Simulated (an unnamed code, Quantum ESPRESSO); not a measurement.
## BeTl (Pm-3m): from the cell to the phonon bands

How does BeTl (Pm-3m) vibrate, and is this structure a minimum?

Main program and level: Quantum ESPRESSO 7.5; DFT LDA, scalar-relativistic, plane waves, PseudoDojo norm-conserving pseudopotentials.

The structure was built from a prototype and need not be the compound's stable phase.

## 1. The system as given

Symmetry: Pm-3m, No. 221, cubic system. Conventional cell: a = 3.276 Å, b = 3.276 Å, c = 3.276 Å, α = 90.00°, β = 90.00°, γ = 90.00°. Nearest to Be lie 8 Tl at 2.84 Å. Nearest to Tl lie 8 Be at 2.84 Å. Farther neighbours, and contacts between anions beyond the nearest, are not listed.

Coordinates:

```cif
data_structure
_symmetry_space_group_name_H-M 'Pm-3m'
_symmetry_Int_Tables_number 221
_cell_length_a 3.2757
_cell_length_b 3.2757
_cell_length_c 3.2757
_cell_angle_alpha 90.000
_cell_angle_beta 90.000
_cell_angle_gamma 90.000
_cell_volume 35.15
loop_
_atom_site_label
_atom_site_type_symbol
_atom_site_symmetry_multiplicity
_atom_site_Wyckoff_symbol
_atom_site_fract_x
_atom_site_fract_y
_atom_site_fract_z
_atom_site_occupancy
Be1 Be 1 a 0.00000 0.00000 0.00000 1
Tl1 Tl 1 b 0.50000 0.50000 0.50000 1
```

## 2. A first look

A cheap run with smearing and empty bands tells whether the crystal has a gap, which decides between fixed occupations and smearing later on.

probe.in

```
 &control
    calculation='scf',
    prefix='x',
    outdir='./tmp',
    pseudo_dir='./pseudo',
    tprnfor=.true.,
    tstress=.true.,
    verbosity='high',
 /
 &system
    ibrav=1,
    celldm(1)=6.19023747,
    nat=2,
    ntyp=2,
    ecutwfc=76.0,
    occupations='smearing',
    smearing='gaussian',
    degauss=0.01,
 /
 &electrons
    conv_thr=1.0d-07,
    mixing_beta=0.7,
    electron_maxstep=100,
 /
ATOMIC_SPECIES
 Be      9.0122  Be.upf
 Tl    204.3800  Tl.upf
ATOMIC_POSITIONS crystal
 Be     0.000000000   0.000000000   0.000000000
 Tl     0.500000000   0.500000000   0.500000000
K_POINTS automatic
 6 6 6 0 0 0
```

Command:

```sh
OMP_NUM_THREADS=1 mpirun -n 4 pw.x -nk 4 -in probe.in > probe.out
```

Standard output:

```text
[banners, grids and lines that vanish by symmetry left out]
Program PWSCF v.7.5
     bravais-lattice index     =            1
     lattice parameter (alat)  =       6.1902  a.u.
[...]
kinetic-energy cutoff     =      76.0000  Ry
     charge density cutoff     =     304.0000  Ry
     scf convergence threshold =      1.0E-07
[...]
(   1   4   0   0   0   0   0)
[...]
48 Sym. Ops., with inversion, found
[...]
(     0          1          0      )
                  (     0          0          1      )
                  (  0.0000000  1.0000000  0.0000000 )
                  (  0.0000000  0.0000000  1.0000000 )
[...]
(     0         -1          0      )
                  (     0          0          1      )
                  (  0.0000000 -1.0000000  0.0000000 )
                  (  0.0000000  0.0000000  1.0000000 )
[...]
(     1          0          0      )
                  (  1.0000000  0.0000000  0.0000000 )
                  (  0.0000000 -1.0000000  0.0000000 )
[...]
(     0          0          1      )
                  (     1          0          0      )
                  ( -1.0000000  0.0000000  0.0000000 )
                  (  0.0000000  1.0000000  0.0000000 )
[...]
number of k points=    20  Gaussian smearing, width (Ry)=  0.0100
[...]
End of self-consistent calculation
[...]
the Fermi energy is    11.0834 ev
!    total energy              =    -148.89046191 Ry
[...]
convergence has been achieved in   6 iterations
     atom    1 type  1   force =     0.00000000    0.00000000    0.00000000
     atom    2 type  2   force =     0.00000000    0.00000000    0.00000000
     Total force =     0.000000     Total SCF correction =     0.000000
          total   stress  (Ry/bohr**3)                   (kbar)     P=       -3.88
[...]
XML data file, charge density, pseudopotentials, collected wavefunctions

   JOB DONE.
```

Wall time 2.2 s (4 MPI ranks of Arm Neoverse V2, shared host); peak memory of a rank 0.06 GiB; 8.6 s of CPU time.

Read from the output:

```yaml
volume_per_atom: 17.57 Å³
pressure: -0.3880 GPa
gap_on_the_k_mesh: 0 eV
```

No gap opens on this mesh, so smearing is kept; the start stands at -0.39 GPa.

## 3. Relaxation

The harmonic expansion starts where the forces on the atoms vanish, and stress shifts the frequencies, so cell and atoms are relaxed with tight thresholds.

relax.in

```
 &control
    calculation='vc-relax',
    prefix='x',
    outdir='./tmp',
    pseudo_dir='./pseudo',
    tprnfor=.true.,
    tstress=.true.,
    forc_conv_thr=2.0d-05,
    etot_conv_thr=1.0d-07,
    nstep=40,
 /
 &system
    ibrav=1,
    celldm(1)=6.19023747,
    nat=2,
    ntyp=2,
    ecutwfc=76.0,
    occupations='smearing',
    smearing='mv',
    degauss=0.02,
 /
 &electrons
    conv_thr=1.0d-11,
    mixing_beta=0.7,
    electron_maxstep=100,
 /
 &ions
 /
 &cell
    press_conv_thr=0.2,
 /
ATOMIC_SPECIES
 Be      9.0122  Be.upf
 Tl    204.3800  Tl.upf
ATOMIC_POSITIONS crystal
 Be     0.000000000   0.000000000   0.000000000
 Tl     0.500000000   0.500000000   0.500000000
K_POINTS automatic
 10 10 10 0 0 0
```

Command:

```sh
OMP_NUM_THREADS=1 mpirun -n 4 pw.x -nk 4 -in relax.in > relax.out
```

Standard output:

```text
[banners, grids and lines that vanish by symmetry left out]
[banner, memory and clock lines left out]
Program PWSCF v.7.5

[...]
kinetic-energy cutoff     =      76.0000  Ry
     charge density cutoff     =     304.0000  Ry
     scf convergence threshold =      1.0E-11
[...]
energy convergence thresh.=      1.0E-07
     force convergence thresh. =      2.0E-05
     press convergence thresh. =      2.0E-01
                           (   1   4   0   0   0   0   0)
[...]
48 Sym. Ops., with inversion, found
[...]
number of k points=    56  Marzari-Vanderbilt smearing, width (Ry)=  0.0200
[...]
End of self-consistent calculation
[...]
the Fermi energy is    11.1589 ev
!    total energy              =    -148.89066891 Ry
[...]
convergence has been achieved in   8 iterations
     atom    1 type  1   force =     0.00000000    0.00000000    0.00000000
     atom    2 type  2   force =     0.00000000    0.00000000    0.00000000
     Total force =     0.000000     Total SCF correction =     0.000000
          total   stress  (Ry/bohr**3)                   (kbar)     P=       -4.82
[...]
number of bfgs steps    =   0
[...]
CELL_PARAMETERS (alat=  6.19023747)
[...]
ATOMIC_POSITIONS (crystal)
Be               0.0000000000        0.0000000000        0.0000000000
Tl               0.5000000000        0.5000000000        0.5000000000
[...]
New effective cutoffs (rho, wfc):  303.39   76.12
[...]
End of self-consistent calculation
[...]
the Fermi energy is    11.1991 ev
!    total energy              =    -148.89068463 Ry
[...]
convergence has been achieved in   5 iterations
     atom    1 type  1   force =     0.00000000    0.00000000    0.00000000
     atom    2 type  2   force =     0.00000000    0.00000000    0.00000000
     Total force =     0.000000     Total SCF correction =     0.000000
          total   stress  (Ry/bohr**3)                   (kbar)     P=       -3.12
[...]
number of bfgs steps    =   1
[...]
CELL_PARAMETERS (alat=  6.19023747)
[...]
ATOMIC_POSITIONS (crystal)
Be               0.0000000000        0.0000000000        0.0000000000
Tl               0.5000000000        0.5000000000        0.5000000000
[...]
New effective cutoffs (rho, wfc):  304.14   76.30
[...]
End of self-consistent calculation
[...]
the Fermi energy is    11.2596 ev
!    total energy              =    -148.89069552 Ry
[...]
convergence has been achieved in   6 iterations
     atom    1 type  1   force =     0.00000000    0.00000000    0.00000000
     atom    2 type  2   force =     0.00000000    0.00000000    0.00000000
     Total force =     0.000000     Total SCF correction =     0.000000
          total   stress  (Ry/bohr**3)                   (kbar)     P=       -0.55
[...]
number of bfgs steps    =   2
[...]
CELL_PARAMETERS (alat=  6.19023747)
ATOMIC_POSITIONS (crystal)
[...]
New effective cutoffs (rho, wfc):  304.30   76.34
[...]
End of self-consistent calculation
[...]
the Fermi energy is    11.2725 ev
!    total energy              =    -148.89069586 Ry
[...]
convergence has been achieved in   5 iterations
     atom    1 type  1   force =     0.00000000    0.00000000    0.00000000
     atom    2 type  2   force =     0.00000000    0.00000000    0.00000000
     Total force =     0.000000     Total SCF correction =     0.000000
          total   stress  (Ry/bohr**3)                   (kbar)     P=        0.00
[...]
number of bfgs steps    =   3
[...]
small trust_radius: resetting bfgs history
[...]
CELL_PARAMETERS (alat=  6.19023747)
ATOMIC_POSITIONS (crystal)
[...]
New effective cutoffs (rho, wfc):  304.30   76.34
[...]
End of self-consistent calculation
[...]
the Fermi energy is    11.2724 ev
!    total energy              =    -148.89069586 Ry
[...]
convergence has been achieved in   2 iterations
     atom    1 type  1   force =     0.00000000    0.00000000    0.00000000
     atom    2 type  2   force =     0.00000000    0.00000000    0.00000000
     Total force =     0.000000     Total SCF correction =     0.000000
          total   stress  (Ry/bohr**3)                   (kbar)     P=        0.00
[...]
bfgs converged in   5 scf cycles and   4 bfgs steps
     End of BFGS Geometry Optimization
     Final enthalpy           =    -148.8906958613 Ry
     File ./tmp/x.bfgs deleted, as requested
[...]
CELL_PARAMETERS (alat=  6.19023747)
[...]
ATOMIC_POSITIONS (crystal)
Be               0.0000000000        0.0000000000        0.0000000000
Tl               0.5000000000        0.5000000000        0.5000000000
[...]
Final scf calculation at the relaxed structure.
[...]
kinetic-energy cutoff     =      76.0000  Ry
     charge density cutoff     =     304.0000  Ry
     scf convergence threshold =      1.0E-13
[...]
press convergence thresh. =      2.0E-01
                           (   1   4   0   0   0   0   0)
[...]
48 Sym. Ops., with inversion, found
[...]
number of k points=    56  Marzari-Vanderbilt smearing, width (Ry)=  0.0200
[...]
c_bands:  1 eigenvalues not converged
[...]
End of self-consistent calculation
[...]
the Fermi energy is    11.2725 ev
!    total energy              =    -148.89065596 Ry
[...]
convergence has been achieved in  11 iterations
     atom    1 type  1   force =     0.00000000    0.00000000    0.00000000
     atom    2 type  2   force =     0.00000000    0.00000000    0.00000000
     Total force =     0.000000     Total SCF correction =     0.000000
          total   stress  (Ry/bohr**3)                   (kbar)     P=       -0.28
[...]
XML data file, charge density, pseudopotentials, collected wavefunctions
```

The job ended after 24 s (4 MPI ranks; peak memory of a rank 0.06 GiB; 96 s of CPU time).

Relaxation path:

```csv
step,energy less that of the first step (eV),largest force (eV/Å),pressure (GPa),volume (Å³)
1,0.0000,0.0000,-0.48,35.15
2,-0.0002,0.0000,-0.31,35.06
3,-0.0004,0.0000,-0.06,34.93
4,-0.0004,0.0000,0.00,34.91
5,-0.0004,0.0000,0.00,34.91
6,0.0002,0.0000,-0.03,34.91
```

```csv
"conventional cell, symmetrised",before,after,change
a (Å),3.276,3.268,-0.2 %
b (Å),3.276,3.268,-0.2 %
c (Å),3.276,3.268,-0.2 %
volume (Å³/atom),17.57,17.45,-0.7 %
```

The relaxed structure:

```
CELL_PARAMETERS angstrom
3.26818 0.00000 0.00000
0.00000 3.26818 0.00000
0.00000 0.00000 3.26818
ATOMIC_POSITIONS crystal
Be 0.00000 0.00000 0.00000
Tl 0.50000 0.50000 0.50000
```

The last row of the table of steps is pw.x's closing run on a basis chosen anew for the final cell, so its energy can jump.

Read from the output:

```yaml
volume_per_atom: 17.45 Å³
pressure: -0.02800 GPa
```

The volume changes by -0.7 % from the cell with which this run began.

## 4. Self-consistent run for the response

The response is built on this ground state, so it is converged far tighter than an energy would need. Smearing stays on, as the first look found no gap above 0.3 eV.

scf.in

```
 &control
    calculation='scf',
    prefix='x',
    outdir='./tmp',
    pseudo_dir='./pseudo',
    tprnfor=.true.,
    tstress=.true.,
 /
 &system
    ibrav=1,
    celldm(1)=6.17596536,
    nat=2,
    ntyp=2,
    ecutwfc=76.0,
    occupations='smearing',
    smearing='mv',
    degauss=0.02,
 /
 &electrons
    conv_thr=1.0d-12,
    mixing_beta=0.7,
    electron_maxstep=100,
 /
ATOMIC_SPECIES
 Be      9.0122  Be.upf
 Tl    204.3800  Tl.upf
ATOMIC_POSITIONS crystal
 Be     0.000000000   0.000000000   0.000000000
 Tl     0.500000000   0.500000000   0.500000000
K_POINTS automatic
 12 12 12 0 0 0
```

Command:

```sh
OMP_NUM_THREADS=1 mpirun -n 4 pw.x -nk 4 -in scf.in > scf.out
```

Standard output:

```text
[banners, grids and lines that vanish by symmetry left out]
[banner, memory and clock lines left out]
Program PWSCF v.7.5

[...]
kinetic-energy cutoff     =      76.0000  Ry
     charge density cutoff     =     304.0000  Ry
     scf convergence threshold =      1.0E-12
[...]
(   1   4   0   0   0   0   0)
[...]
48 Sym. Ops., with inversion, found
[...]
number of k points=    84  Marzari-Vanderbilt smearing, width (Ry)=  0.0200
[...]
End of self-consistent calculation
[...]
the Fermi energy is    11.2904 ev
!    total energy              =    -148.89051365 Ry
[...]
convergence has been achieved in  10 iterations
     atom    1 type  1   force =     0.00000000    0.00000000    0.00000000
     atom    2 type  2   force =     0.00000000    0.00000000    0.00000000
     Total force =     0.000000     Total SCF correction =     0.000000
          total   stress  (Ry/bohr**3)                   (kbar)     P=        0.34
[...]
XML data file, charge density, pseudopotentials, collected wavefunctions
```

Elapsed: 9.6 s, on 4 MPI ranks; peak memory of a rank 0.07 GiB; 38 s of CPU time.

This step gave:

| Quantity | Value |
| --- | --- |
| pressure | 0.034 GPa |

The cell stands at 0.034 GPa, close enough for phonons.

## 5. Linear response on the mesh

Linear response treats each wavevector in the unit cell, with no supercell; the 4×4×4 mesh fixes the range of the force constants to be had.

ph.in

```
phonons
 &inputph
    prefix='x',
    outdir='./tmp',
    fildyn='x.dyn',
    tr2_ph=1.0d-18,
    alpha_mix(1)=0.4,
    nmix_ph=8,
    ldisp=.true.,
    nq1=4,
    nq2=4,
    nq3=4,
 /
```

Command:

```sh
OMP_NUM_THREADS=1 mpirun -n 4 ph.x -nk 4 -in ph.in > ph.out
```

Standard output:

```text
[banners, grids and lines that vanish by symmetry left out]
[banner, memory and clock lines left out]
Program PHONON v.7.5

[...]
(   1   4   0   0   0   0   0)
[...]
(  10 q-points):
[...]
kinetic-energy cut-off    =      76.0000  Ry
     charge density cut-off    =     304.0000  Ry
     convergence threshold     =      1.0E-18
[...]
(   1   4   0   0   0   0   0)
[...]
q = (   0.0000000   0.0000000   0.0000000 )
     49 Sym.Ops. (with q -> -q+G )
     G cutoff =  293.7133  (  21079 G-vectors)     FFT grid: ( 36, 36, 36)
     number of k points=    84  Marzari-Vanderbilt smearing, width (Ry)=  0.0200
[...]
Mode symmetry, O_h (m-3m)  point group:
[...]
Representation #   1 modes #   1   2   3
[...]
End of self-consistent calculation
     Convergence has been achieved
     Representation #   2 modes #   4   5   6
[...]
End of self-consistent calculation
     Convergence has been achieved
[...]
q = (    0.000000000   0.000000000   0.000000000 )
     freq (    1) =       0.030849 [THz] =       1.029015 [cm-1]
     freq (    2) =       0.030849 [THz] =       1.029015 [cm-1]
     freq (    3) =       0.030849 [THz] =       1.029015 [cm-1]
     freq (    4) =       5.102283 [THz] =     170.193857 [cm-1]
     freq (    5) =       5.102283 [THz] =     170.193857 [cm-1]
     freq (    6) =       5.102283 [THz] =     170.193857 [cm-1]
     Mode symmetry, O_h (m-3m)  point group:
     freq (   1-   3) =          1.0  [cm-1]   --> T_1u G_15  G_4- I
     freq (   4-   6) =        170.2  [cm-1]   --> T_1u G_15  G_4- I
[...]
Mode symmetry, C_4v (4mm)  point group:
[...]
Representation #   1 mode #   1
[...]
End of self-consistent calculation
     Convergence has been achieved
     Representation #   2 mode #   2
[...]
End of self-consistent calculation
     Convergence has been achieved
     Representation #   3 modes #   3   4
[...]
Convergence has been achieved
     Representation #   4 modes #   5   6
[...]
Convergence has been achieved
[...]
q = (    0.000000000   0.000000000   0.250000000 )
     freq (    1) =      -1.325059 [THz] =     -44.199197 [cm-1]
     freq (    2) =      -1.325059 [THz] =     -44.199197 [cm-1]
     freq (    3) =       0.247593 [THz] =       8.258798 [cm-1]
     freq (    4) =       3.400815 [THz] =     113.438984 [cm-1]
     freq (    5) =       3.439623 [THz] =     114.733483 [cm-1]
     freq (    6) =       3.439623 [THz] =     114.733483 [cm-1]
     Mode symmetry, C_4v (4mm)  point group:
     freq (   1-   2) =        -44.2  [cm-1]   --> E    G_5 D_5
     freq (   3-   3) =          8.3  [cm-1]   --> A_1  G_1 D_1
     freq (   4-   4) =        113.4  [cm-1]   --> A_1  G_1 D_1
     freq (   5-   6) =        114.7  [cm-1]   --> E    G_5 D_5
[...]
Mode symmetry, D_4h(4/mmm) point group:
[...]
Representation #   1 mode #   1
     Convergence has been achieved
     Representation #   2 modes #   2   3
     Convergence has been achieved
     Representation #   3 mode #   4
     Convergence has been achieved
     Representation #   4 modes #   5   6
     Convergence has been achieved
[...]
q = (    0.000000000   0.000000000  -0.500000000 )
     freq (    1) =       0.418192 [THz] =      13.949376 [cm-1]
     freq (    2) =       0.418192 [THz] =      13.949376 [cm-1]
     freq (    3) =       1.818102 [THz] =      60.645366 [cm-1]
     freq (    4) =       1.818102 [THz] =      60.645366 [cm-1]
     freq (    5) =       3.026147 [THz] =     100.941410 [cm-1]
     freq (    6) =       4.023029 [THz] =     134.193817 [cm-1]
     Mode symmetry, D_4h(4/mmm) point group:
     freq (   1-   2) =         13.9  [cm-1]   --> E_g  X_5  M_5
     freq (   3-   4) =         60.6  [cm-1]   --> E_u  X_5' M_5'
     freq (   5-   5) =        100.9  [cm-1]   --> A_1g X_1  M_1
     freq (   6-   6) =        134.2  [cm-1]   --> A_2u X_4' M_4'
[...]
Mode symmetry, C_2v (mm2)  point group:
[...]
Convergence has been achieved
     Convergence has been achieved
     Convergence has been achieved
     End of self-consistent calculation
     Convergence has been achieved
     Representation #   5 mode #   5
[...]
End of self-consistent calculation
     Convergence has been achieved
     Representation #   6 mode #   6
[...]
[... iterations left out ...]
      iter #   9   av.it.:  13.7
      thresh= 2.006E-09 alpha_mix =  0.400 |ddv_scf|^2 =  2.823E-17

[key lines of the parts left out:]
the Fermi energy is    11.2904 ev
```

Elapsed: 35 min, on 4 MPI ranks.

The run was cut off at its time limit.

(Continued in part 2 of 2.)

[Long decimals in the printed logs are rounded to 6 places.]

[Host names, launcher messages, clock columns and parts of forces and stress are left out of these logs.]

[Logs are printed without paths, hosts, clocks, repeated set-up lines and the standing remarks that a program may print on its own settings, such as how far it seeks lower states.]

[Hosts, paths, dates, database ids (printed as entryN), source tags and the programs' standing remarks are cut or masked in the printed files.]

[Where Elk ran, warnings of its patched build on accuracy (core leakage, angular cutoffs, spin-orbit splittings, empty states, lower magnetic states) are left out.]

[Sessions in which a second program contradicted a gradient-corrected response are left out of this set, so agreement between programs is selected.]
